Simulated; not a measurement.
## C on W(110): change of the work function

Wanted: Δφ(θ) for C/W(110), starting from the hollow site.

Method: plane-wave DFT, PBE, built-in PAW.

Most raw output is cut from this account.

## (1) Set-up

The cell holds 4 atoms: 4 W. Its edges and angles: a = 2.737 Å, b = 2.737 Å, c = 24.703 Å, α = 90.0°, β = 90.0°, γ = 70.5°. Vacuum lies along c.

## (2) The clean slab

The bare slab comes first, as the zero from which every change is counted. The two lowest layers are held at bulk places and the upper ones relax. The dipole correction removes the false field that a one-sided slab makes across the periodic vacuum, so each face gets a flat vacuum level of its own.

Contents of input.yaml:

```yaml
crystal:
  lattice:
    - [2.2344574285, -1.58, 0.0]
    - [2.2344574285, 1.58, 0.0]
    - [0.0, 0.0, 24.7033722856]
  atoms:
    - { symbol: W, position: [0.0, 0.0, 0.3643227287] }
    - { symbol: W, position: [0.5, 0.5, 0.4547742429] }
    - { symbol: W, position: [0.0, 0.0, 0.5452257571] }
    - { symbol: W, position: [0.5, 0.5, 0.6356772713] }
kpoints:
  mp_grid: { grid: [12, 12, 1] }
hamiltonian:
  xc: pbe
scf:
  occupations: { method: fermi_dirac, width: 0.1 }
  convergence: { dr2_threshold: 1.0e-08 }
efield:
  axis: 3
  dipole_correction: true
  ramp_position: 0.97
  ramp_width: 0.06
relax:
  f_tol: 0.02
  max_steps: 60
  constraints: [{ sites: [0, 1] }]
output:
  write_potential: true
  write_density: true
  volumetric_format: npy
```

The run is started by

```bash
$ dft run input.yaml --threads 4 --pin off --max-ram 16384MiB --backend cpu --events-out ev --progress --plain --runs-dir out
```

It took 31 s on 4 threads of Arm Neoverse V1, shared host; peak memory 0.59 GiB.

The steps of the relaxation:

| step | energy less that of the first step (eV) | largest force component (eV/Å) |
| --- | --- | --- |
| 1 | 0.0000 | 0.6535 |
| 2 | 0.0440 | 1.3654 |
| 3 | -0.0126 | 0.0900 |
| 4 | -0.0130 | 0.0113 |

Relaxation step 2 was tried and not accepted.

The run keeps the 4 symmetry operations that it works with, so distortions that break them were not tested.

The atoms that moved most (Å):

```csv
atom,dx,dy,dz,length
W3,0.000,0.000,0.038,0.038
```

Final coordinates:

```xyz
4
Lattice="2.2345 -1.5800 0.0000 2.2345 1.5800 0.0000 0.0000 0.0000 24.7034" Properties=species:S:1:pos:R:3
W     0.0000    0.0000    9.0000
W     2.2345    0.0000   11.2345
W     0.0000    0.0000   13.5068
W     2.2345    0.0000   15.6990
```

Numbers from this step:

```
energy at zero smearing        : -41536.4168 eV
work function, upper face      : 4.845 eV
work function, lower face      : 4.899 eV
dipole along the normal        : 0.002118 e·Å
step between the vacuum levels : -0.05428 eV
```

Running mean over 2.234 Å of the planar mean; the ramp of the sawtooth is left out. Electron's electrostatic potential energy less the Fermi level against z:

z (Å), electron's electrostatic potential energy less the Fermi level (eV) and a bar from the least value:
```
        4        4.9 ##############################
        5        4.9 ##############################
        6        4.8 ##############################
        7        3.3 ###########################
        8       -5.8 ############
        9      -12.2 #
       10      -12.6 #
       11      -12.7 
       12      -12.5 #
       13      -12.6 #
       14      -13.0 
       15      -12.9 
       16      -11.5 ##
       17       -2.3 ##################
       18        4.1 #############################
       19        4.8 ##############################
       20        4.8 ##############################
       21        4.8 ##############################
```

The relaxation took 4 steps and lowered the energy by 0.013 eV; the largest force on the free atoms ends at 0.011 eV/Å.

The work function of the upper face is 4.84 eV.

## (3) Adsorbate added, k-mesh 4×4×1, coverage 0.111 ML

System of this step: W36C (C/W(110)). The cell holds 37 atoms: 36 W and 1 C. Cell: a = 8.210 Å, b = 8.210 Å, c = 26.623 Å, α = 90.0°, β = 90.0°, γ = 70.5°. Vacuum lies along c.

The clean slab as it ended is repeated in the plane and the adsorbate is set on one face; the cell's size fixes the coverage, and the k-mesh shrinks with it to keep the sampling density about even. Adsorbate and upper layers relax, since the dipole depends on the height.

Contents of input.yaml:

```yaml
crystal:
  lattice:
    - [6.7033722855, -4.74, 0.0]
    - [6.7033722855, 4.74, 0.0]
    - [0.0, 0.0, 26.6226796578]
  atoms:
    - { symbol: W, position: [0.0, 0.0, 0.3380576304] }
    - { symbol: W, position: [0.1666666667, 0.1666666667, 0.4219882286] }
    - { symbol: W, position: [0.0, 0.0, 0.5073415925] }
    - { symbol: W, position: [0.1666666667, 0.1666666667, 0.5896837502] }
    - { symbol: W, position: [0.0, 0.3333333333, 0.3380576304] }
    - { symbol: W, position: [0.1666666667, 0.5, 0.4219882286] }
    - { symbol: W, position: [0.0, 0.3333333333, 0.5073415925] }
    - { symbol: W, position: [0.1666666667, 0.5, 0.5896837502] }
[... 25 atom lines left out ...]
    - { symbol: W, position: [0.8333333333, 0.8333333333, 0.4219882286] }
    - { symbol: W, position: [0.6666666667, 0.6666666667, 0.5073415925] }
    - { symbol: W, position: [0.8333333333, 0.8333333333, 0.5896837502] }
    - { symbol: C, position: [0.28, 0.28, 0.6619423696] }
kpoints:
  mp_grid: { grid: [4, 4, 1] }
hamiltonian:
  xc: pbe
scf:
  occupations: { method: fermi_dirac, width: 0.1 }
  convergence: { dr2_threshold: 1.0e-08 }
efield:
  axis: 3
  dipole_correction: true
  ramp_position: 0.97
  ramp_width: 0.06
relax:
  f_tol: 0.02
  max_steps: 60
  constraints:
    - { sites: [0, 1, 4, 5, 8, 9, 12, 13, 16, 17, 20, 21, 24, 25, 28, 29, 32, 33] }
output:
  write_potential: true
  write_density: true
  volumetric_format: npy
```

Elapsed: 31 min, on 4 threads; peak memory 9.5 GiB; 2.1 h of CPU time.

Step by step:

```csv
step,energy less that of the first step (eV),largest force component (eV/Å)
1,0.0000,4.8753
2,-1.3299,4.6124
3,-2.2379,2.9455
4,-2.7115,0.9399
5,-2.9268,0.5487
6,-3.0298,0.3215
7,-3.0915,0.3250
8,-3.1081,0.0609
9,-3.1092,0.0482
10,-3.1097,0.0054
```

Forces are held to the 2 operations that the run works with; a distortion that breaks them can't arise in this run.

The atoms that moved most (Å):

```csv
atom,dx,dy,dz,length
C37,0.715,0.000,-0.830,1.095
W20,-0.091,0.000,0.083,0.123
W4,0.091,0.000,0.083,0.123
W8,0.000,0.107,0.015,0.108
W16,0.000,-0.107,0.015,0.108
W11,0.000,0.032,-0.041,0.052
W27,0.000,-0.032,-0.041,0.052
W32,-0.042,0.024,-0.003,0.048
```

Final coordinates:

```cif
data_structure
_symmetry_space_group_name_H-M 'P 1'
_symmetry_Int_Tables_number 1
_cell_length_a 8.2099
_cell_length_b 8.2099
_cell_length_c 26.6227
_cell_angle_alpha 90.000
_cell_angle_beta 90.000
_cell_angle_gamma 70.529
_cell_volume 1691.82
loop_
_atom_site_label
_atom_site_type_symbol
_atom_site_fract_x
_atom_site_fract_y
_atom_site_fract_z
_atom_site_occupancy
W1 W 0.00000 0.00000 0.33806 1
W2 W 0.16667 0.16667 0.42199 1
W3 W 0.00210 0.00210 0.50756 1
W4 W 0.17343 0.17343 0.59279 1
W5 W 0.00000 0.33333 0.33806 1
W6 W 0.16667 0.50000 0.42199 1
W7 W 0.00041 0.33496 0.50782 1
W8 W 0.15539 0.51125 0.59026 1
W9 W 0.00000 0.66667 0.33806 1
W10 W 0.16667 0.83333 0.42199 1
W11 W 0.99659 0.67007 0.50581 1
W12 W 0.16723 0.83891 0.58956 1
W13 W 0.33333 0.00000 0.33806 1
W14 W 0.50000 0.16667 0.42199 1
W15 W 0.33496 0.00041 0.50782 1
W16 W 0.51125 0.15539 0.59026 1
W17 W 0.33333 0.33333 0.33806 1
W18 W 0.50000 0.50000 0.42199 1
W19 W 0.33331 0.33331 0.50668 1
W20 W 0.49319 0.49319 0.59279 1
W21 W 0.33333 0.66667 0.33806 1
W22 W 0.50000 0.83333 0.42199 1
W23 W 0.33169 0.66626 0.50781 1
W24 W 0.49944 0.82770 0.58956 1
W25 W 0.66667 0.00000 0.33806 1
W26 W 0.83333 0.16667 0.42199 1
W27 W 0.67007 0.99659 0.50581 1
W28 W 0.83891 0.16723 0.58956 1
W29 W 0.66667 0.33333 0.33806 1
W30 W 0.83333 0.50000 0.42199 1
W31 W 0.66626 0.33169 0.50781 1
W32 W 0.82770 0.49944 0.58956 1
W33 W 0.66667 0.66667 0.33806 1
W34 W 0.83333 0.83333 0.42199 1
W35 W 0.66455 0.66455 0.50756 1
W36 W 0.83335 0.83335 0.58808 1
C37 C 0.33331 0.33331 0.63077 1
```

This step gave:

| Item | Value |
| --- | --- |
| energy at zero smearing | -374078.7890 eV |
| work function, upper face | 4.969 eV |
| work function, lower face | 4.892 eV |
| dipole along the normal | -0.02716 e·Å |
| step between the vacuum levels | 0.07733 eV |

Running mean over 2.234 Å of the planar mean; the ramp of the sawtooth is left out. Table of electron's electrostatic potential energy less the Fermi level by z:

z (Å), electron's electrostatic potential energy less the Fermi level (eV) and a bar from the least value:
```
        4        4.9 ##############################
        5        4.9 ##############################
        6        4.7 ##############################
        7        3.3 ###########################
        8       -5.8 ############
        9      -12.2 #
       10      -12.6 
       11      -12.7 
       12      -12.5 #
       13      -12.6 
       14      -12.8 
       15      -12.7 
       16      -12.0 #
       17       -2.9 #################
       18        3.9 ############################
       19        4.9 ##############################
       20        5.0 ##############################
       21        5.0 ##############################
       22        5.0 ##############################
       23        5.0 ##############################
```

The relaxation took 10 steps and lowered the energy by 3.1 eV; the largest force on the free atoms ends at 0.0054 eV/Å.

The covered face has 4.97 eV, +0.12 eV against the clean one; the bare back face has moved by -0.01 eV, a measure of how thin the slab is.

## (4) Adsorbate added, k-mesh 6×6×1, coverage 0.25 ML

System of this step: W16C (C/W(110)). The cell holds 17 atoms: 16 W and 1 C. Its edges and angles: a = 5.473 Å, b = 5.473 Å, c = 26.623 Å, α = 90.0°, β = 90.0°, γ = 70.5°. Vacuum lies along c.

Another coverage, to see how the dipoles act on each other as their distance changes.

Contents of input.yaml:

```yaml
crystal:
  lattice:
    - [4.468914857, -3.16, 0.0]
    - [4.468914857, 3.16, 0.0]
    - [0.0, 0.0, 26.6226796578]
  atoms:
    - { symbol: W, position: [0.0, 0.0, 0.3380576304] }
    - { symbol: W, position: [0.25, 0.25, 0.4219882286] }
    - { symbol: W, position: [0.0, 0.0, 0.5073415925] }
    - { symbol: W, position: [0.25, 0.25, 0.5896837502] }
    - { symbol: W, position: [0.0, 0.5, 0.3380576304] }
    - { symbol: W, position: [0.25, 0.75, 0.4219882286] }
    - { symbol: W, position: [0.0, 0.5, 0.5073415925] }
    - { symbol: W, position: [0.25, 0.75, 0.5896837502] }
    - { symbol: W, position: [0.5, 0.0, 0.3380576304] }
    - { symbol: W, position: [0.75, 0.25, 0.4219882286] }
    - { symbol: W, position: [0.5, 0.0, 0.5073415925] }
    - { symbol: W, position: [0.75, 0.25, 0.5896837502] }
    - { symbol: W, position: [0.5, 0.5, 0.3380576304] }
    - { symbol: W, position: [0.75, 0.75, 0.4219882286] }
    - { symbol: W, position: [0.5, 0.5, 0.5073415925] }
    - { symbol: W, position: [0.75, 0.75, 0.5896837502] }
    - { symbol: C, position: [0.42, 0.42, 0.6619423696] }
kpoints:
  mp_grid: { grid: [6, 6, 1] }
hamiltonian:
  xc: pbe
scf:
  occupations: { method: fermi_dirac, width: 0.1 }
  convergence: { dr2_threshold: 1.0e-08 }
efield:
  axis: 3
  dipole_correction: true
  ramp_position: 0.97
  ramp_width: 0.06
relax:
  f_tol: 0.02
  max_steps: 60
  constraints: [{ sites: [0, 1, 4, 5, 8, 9, 12, 13] }]
output:
  dos: { projected: true, e_range: [-8, 4] }
  write_potential: true
  write_density: true
  volumetric_format: npy
  elf: true
```

Run time: 8.7 min. Hardware: 4 threads; peak memory 2.9 GiB; 33 min of CPU time.

Relaxation path:

```
step  energy less that of the first step (eV)  largest force component (eV/Å)
   1                                   0.0000                          4.9422
   2                                  -1.2933                          4.7892
   3                                  -2.2501                          3.2747
   4                                  -2.7783                          1.0453
   5                                  -2.9784                          0.5933
   6                                  -3.0835                          0.3959
   7                                  -3.1451                          0.1367
   8                                  -3.1506                          0.2082
   9                                  -3.1533                          0.0251
  10                                  -3.1534                          0.0056
```

Forces are held to the 2 operations that the run works with; a distortion that breaks them can't arise in this run.

The atoms that moved most (Å):

| atom | dx | dy | dz | length |
| --- | --- | --- | --- | --- |
| C17 | 0.715 | 0.000 | -0.820 | 1.088 |
| W16 | -0.081 | 0.000 | 0.056 | 0.098 |
| W4 | 0.081 | 0.000 | 0.056 | 0.098 |
| W8 | 0.000 | 0.091 | 0.013 | 0.091 |
| W12 | 0.000 | -0.091 | 0.013 | 0.091 |
| W3 | 0.000 | 0.000 | -0.065 | 0.065 |
| W7 | 0.000 | 0.000 | 0.024 | 0.024 |
| W11 | 0.000 | 0.000 | 0.024 | 0.024 |

Final coordinates:

```xyz
17
Lattice="4.4689 -3.1600 0.0000 4.4689 3.1600 0.0000 0.0000 0.0000 26.6227" Properties=species:S:1:pos:R:3
W     0.0000    0.0000    9.0000
W     2.2345    0.0000   11.2345
W     0.0000    0.0000   13.4415
W     2.3151    0.0000   15.7546
W     2.2345    1.5800    9.0000
W     4.4689    1.5800   11.2345
W     2.2344    1.5800   13.5309
W     4.4688    1.6705   15.7118
W     2.2345   -1.5800    9.0000
W     4.4689   -1.5800   11.2345
W     2.2344   -1.5800   13.5309
W     4.4688   -1.6705   15.7118
W     4.4689    0.0000    9.0000
W     6.7034    0.0000   11.2345
W     4.4689    0.0000   13.4892
W     6.6224    0.0000   15.7548
C     4.4688    0.0000   16.8026
```

This step gave:

```
energy at zero smearing        : -166396.7560 eV
work function, upper face      : 5.235 eV
work function, lower face      : 4.871 eV
dipole along the normal        : -0.05691 e·Å
step between the vacuum levels : 0.3646 eV
```

The density of states has structure finer than the step of the table below, so its rows give means over 0.25 eV, whole bins alone (the curve runs from -8 to 1.98 eV). Peaks (eV: height): -3.220: 28.6, -3.070: 29.2, -2.980: 42.2, -2.890: 43.2, -2.680: 33.8, -1.950: 26.3, 1.710: 27.5.

Density of states against energy, zero at the Fermi level; means over each step:

```
energy (eV)  density of states (states/eV a cell)
      -7.75                                  1.00
      -7.50                                  1.28
      -7.25                                  1.76
      -7.00                                  2.33
      -6.75                                  2.75
      -6.50                                  1.93
      -6.25                                  4.32
      -6.00                                  5.70
      -5.75                                  10.3
      -5.50                                  8.88
      -5.25                                  13.0
      -5.00                                  12.2
      -4.75                                  15.6
      -4.50                                  18.2
      -4.25                                  12.9
      -4.00                                  12.2
      -3.75                                  10.7
      -3.50                                  12.4
      -3.25                                  21.2
      -3.00                                  25.6
      -2.75                                  22.3
      -2.50                                  20.3
      -2.25                                  18.0
      -2.00                                  22.6
      -1.75                                  18.4
      -1.50                                  22.0
      -1.25                                  15.2
      -1.00                                  14.3
      -0.75                                  15.7
      -0.50                                  10.2
      -0.25                                  8.51
       0.00                                  11.5
       0.25                                  9.62
       0.50                                  12.8
       0.75                                  14.3
       1.00                                  15.9
       1.25                                  18.1
       1.50                                  19.1
       1.75                                  20.7
```

Projected DOS per atom over height of the atomic layer and energy from the Fermi level. Layers: W4 W4 W4 W4 C from below.

Values in states/eV, 22 rows by 5 columns, each cell a mean:
```
1.12 1.21 1.06 1.12 0.33
1.04 1.08 1.09 1.14 0.24
1.07 0.74 0.74 0.98 0.25
0.91 0.50 0.49 0.72 0.21
0.86 0.43 0.39 0.62 0.26
0.93 0.44 0.48 0.56 0.47
1.23 0.43 0.59 1.13 0.90
1.65 0.81 0.78 1.33 0.55
1.53 1.00 1.18 1.27 0.49
1.24 1.16 1.12 1.26 0.45
1.34 1.46 1.24 1.15 0.36
0.90 1.52 1.62 0.93 0.81
0.46 0.63 0.70 0.78 0.95
0.75 0.80 0.75 0.70 0.64
0.91 1.24 1.10 0.87 0.66
0.48 0.96 0.91 0.66 0.46
0.35 0.77 0.78 0.50 0.30
0.31 0.55 0.54 0.37 0.22
0.13 0.22 0.24 0.14 0.08
0.13 0.16 0.21 0.10 0.06
0.06 0.14 0.15 0.05 0.03
0.03 0.10 0.09 0.02 0.02
```
Columns: height of the atomic layer (Å) from 9 to 16.8 (not evenly spaced); rows upwards: energy from the Fermi level (eV) from -7.96 to 1.95.

ELF in the ca plane at fractional y = 0.500, with atoms of W and C within 0.2 Å of it. It is the smooth field of the valence electrons, not physical close to the nuclei.

Ten even steps from '0' (0.00) to '9' (0.79), each cell a mean:
```
68476355445448558445445543100000000000000000
37874354345425885344444542100000000000000000
34433554445543443454444443110000000000000000
55444554445654444554445555321000000000000000
34443554445543443454346898642000000000000000
37874354345425885344358999863100000000000000
68476355445448568334478459974200000000000000
77157355455458238434477229974200000000000000
58885355445437886344468889974100000000000000
35653454445534653354357999852100000000000000
54434554445654444554445676531000000000000000
54434554445654444554444543210000000000000000
35653454445533663354444442100000000000000000
58785355445437887345445542100000000000000000
77157355455448238445455543100000000000000000
```
Columns run along c (16.0 Å, from fractional 0.31 to 0.91 of the cell), rows up along a (5.5 Å). Atoms in or near the plane, at fractional coordinates: W at (0.34, 0.00), W at (0.51, 0.00), W at (0.34, 0.50), W at (0.51, 0.50), C at (0.63, 0.50).

Electrostatic potential energy in the ca plane at fractional y = 0.500, with atoms of W and C within 0.2 Å of it. With pseudopotentials it is smooth inside the atoms' cores, unlike the true potential.

Ten even steps from '0' (-60 eV) to '9' (10 eV), each cell a mean:
```
40003799999862002689999999999999999999999999
64236899889975225799889999999999999999999999
87778998889988778898888999999999999999999999
98889998889998888998888999999999999999999999
87678998889987678899888999999999999999999999
63236899889874225899988668999999999999999999
40003799999861002689985116999999999999999999
40003799999851001689984005999999999999999999
52014899999862013789987447999999999999999999
76557898889986557899888889999999999999999999
98888998889998888998888999999999999999999999
98888998889998888998888999999999999999999999
75457898889986556899889999999999999999999999
52014899999873003789999999999999999999999999
40003799999861001689999999999999999999999999
```
Columns run along c (16.0 Å, from fractional 0.31 to 0.91 of the cell; values clipped at the 3rd and 97th percentile), rows up along a (5.5 Å). Atoms in or near the plane, at fractional coordinates: W at (0.34, 0.00), W at (0.51, 0.00), W at (0.34, 0.50), W at (0.51, 0.50), C at (0.63, 0.50).

Valence density in the ca plane at fractional y = 0.500, with atoms of W and C within 0.2 Å of it. It is the smooth field of the valence electrons, not physical close to the nuclei.

Ten even steps from '0' (0.0 e/Å³) to '9' (5.0 e/Å³), each cell a mean:
```
38994100000016996100000000000000000000000000
14641000000002552100000000000000000000000000
01110000000000110000000000000000000000000000
00000000000000000000000000000000000000000000
01110000000001110000000000000000000000000000
14652000000013652000001210000000000000000000
38994100000027996100012321000000000000000000
49895100000028997100012331000000000000000000
26973000000015884100011221000000000000000000
02321000000001321000001110000000000000000000
00100000000000000000000000000000000000000000
00100000000000100000000000000000000000000000
02321000000001331000000000000000000000000000
27973000000015885100000000000000000000000000
49895100000028997200000000000000000000000000
```
Columns run along c (16.0 Å, from fractional 0.31 to 0.91 of the cell), rows up along a (5.5 Å). Atoms in or near the plane, at fractional coordinates: W at (0.34, 0.00), W at (0.51, 0.00), W at (0.34, 0.50), W at (0.51, 0.50), C at (0.63, 0.50).

The relaxation took 10 steps and lowered the energy by 3.2 eV; the largest force on the free atoms ends at 0.0056 eV/Å.

By hand: a sheet of dipoles makes a step −p/(ε₀A) in the electron's potential. With e/ε₀ = 180.95 V·Å, p = -0.05691 e·Å and A = 28.24 Å², that is −180.95 × (-0.05691) / 28.24 = +0.365 eV, and the two vacuum levels of the run differ by +0.365 eV.

The covered face has 5.24 eV, +0.39 eV against the clean one; the bare back face has moved by -0.03 eV, a measure of how thin the slab is.

(Continued in part 2 of 2.)

[Logs are printed without paths, hosts, clocks, repeated set-up lines and the standing remarks that a program may print on its own settings, such as how far it seeks lower states.]

[Hosts, paths, dates, database ids (printed as entryN), source tags and the programs' standing remarks are cut or masked in the printed files.]

[Maps of the electrostatic potential energy from the program leave out the sawtooth potential of an applied field or a dipole correction, so their vacuum need not be flat; planar profiles and work functions include it.]

[The density of states shown here was stored with 400 of the rows of the run's finer table, so its peaks can read low, often by over a quarter, or be missed, and its means over a window can be off by a tenth or more.]
